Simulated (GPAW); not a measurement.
Records of electronic-structure calculations. Some values are withheld and marked by numbers in brackets.

```cif
data_hf2h2co2
_symmetry_space_group_name_H-M 'P 1'
_symmetry_Int_Tables_number 1
_cell_length_a 3.2585
_cell_length_b 3.2585
_cell_length_c 21.1202
_cell_angle_alpha 90.000
_cell_angle_beta 90.000
_cell_angle_gamma 120.000
_cell_volume 194.21
loop_
_atom_site_label
_atom_site_type_symbol
_atom_site_fract_x
_atom_site_fract_y
_atom_site_fract_z
_atom_site_occupancy
H1 H 0.33333 0.66667 0.33144 1
O2 O 0.33333 0.66667 0.37779 1
Hf3 Hf 0.66667 0.33333 0.44194 1
C4 C 0.00000 0.00000 0.50000 1
Hf5 Hf 0.33333 0.66667 0.55805 1
O6 O 0.66667 0.33333 0.62221 1
H7 H 0.66667 0.33333 0.66856 1
_calc_subject 'Screening of a field by Hf2C(OH)2 MXene monolayer'
_calc_method 'GPAW, PAW setups; slab in vacuum (and 2 further levels or steps)'
_calc_program 'GPAW 26.7.0'
_calc_settings_of_one_run 'mode pw, cutoff 500 eV, PBE, k mesh (12, 12), fermi-dirac smearing, smearing width 0.05 eV, nbands 160, dipole on, probe 4.8 Å, vac 7 Å'
_calc_cost '10 runs, 41 min in all on 1 thread of Intel Xeon Platinum 8375C at 2.90GHz (Ice Lake), shared host (the runs of this entry)'
_calc_notes 'The layer’s cell and atoms come from the relaxation; spin-orbit coupling and temperature are left out.'
_calc_work_function_upper_and_lower_face '2.383 and 2.369 eV'
_calc_dipole_along_the_normal '-8.6e-4 e Å, near the numerical noise'
_calc_induced_dipole_per_field '[1]'
_calc_out_of_plane_polarisability_per_area_alpha_eps_0_a '12.7 Å'
```

Q: Give the missing entries.

[1] induced dipole per field (Hf2C(OH)2 MXene monolayer): 0.648 e Å per V/Å. The field induces 0.648 e Å per V/Å, a polarisable thickness α/(ε0 A) of 12.7 Å beside 7.12 Å between the outermost nuclei. A perfect conductor would give the distance between its two image planes; a dielectric of thickness t gives t(1 - 1/ε).

[Logs are printed without paths, hosts, clocks, repeated set-up lines and the standing remarks that a program may print on its own settings, such as how far it seeks lower states.]

[Hosts, paths, dates, database ids (printed as entryN), source tags and the programs' standing remarks are cut or masked in the printed files.]
